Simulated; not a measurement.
# Calculated records

**Core levels around V_B-H1 in BP (F-43m)**

The cell holds 64 atoms: 31 B, 32 P and 1 H. Cell: a = 9.073 Å, b = 9.073 Å, c = 9.073 Å, α = 90.0°, β = 90.0°, γ = 90.0°. It derives from BP (space group F-43m). Nearest the centre at fractional (0.500, 0.500, 0.500): H64 at 0.75 Å, P46 at 2.06 Å, P31 at 2.06 Å, P53 at 2.07 Å, P8 at 2.13 Å, B44 at 3.20 Å, B42 at 3.21 Å, B27 at 3.21 Å.

* method: plane-wave PAW DFT, r2SCAN; core-level binding energies by total-energy differences with a full core hole, atom by atom
* program: unnamed code
* settings: cutoff 500 eV, 1×1×1 k-mesh, smearing width 0.01 eV, host energy dense -458.344 eV/atom, host miss at planned k 0.108192 eV/atom, planned k 1x1x1 Gamma-centred, labelled P_a: 62, B_b: 0, P_c: 45, P_d: 7, B_e: 43, P_f: 14, B_g: 40, PAW set soft 2, cell from the host's, relaxed in a run of its own
* cost: 1 run, 3.8 min in all on 4 threads of Arm Neoverse V2, shared host (the runs of this entry)
* notes: In doubt: the core-hole state may not be the lowest, which bears on core levels. The run is spin-polarised, with a total moment of 2.00 μB a cell (absolute 2.27). One k-point samples the zone, so gaps and level spacings can miss the band edges. The program’s warnings: locked moment state unchecked and stability check not made. Keep in mind: sampling at the zone centre alone can move energies of charged and open-shell states by tenths of an eV or more in cells of this size; r2SCAN makes the gap too small and tends to spread out bound carriers.
* shift of P 2p on P46, 2.1 Å from the centre: -1.24 eV
* shift of B 1s on B44, 3.2 Å from the centre: -0.09 eV
* shift of P 2p on P8, 2.1 Å from the centre: +0.09 eV
* shift of B 1s on B41, 4.5 Å from the centre: -0.04 eV

The largest shift is -1.24 eV, on P46: a lower binding energy, as for an atom that has gained charge or whose hole is screened by the defect's electrons. Total-energy differences hold the final-state screening. The far atom is only some ångströms off, so it stands for the bulk roughly; holes see their images.

[Hosts, paths, dates, database ids (printed as entryN), source tags and the programs' standing remarks are cut or masked in the printed files.]
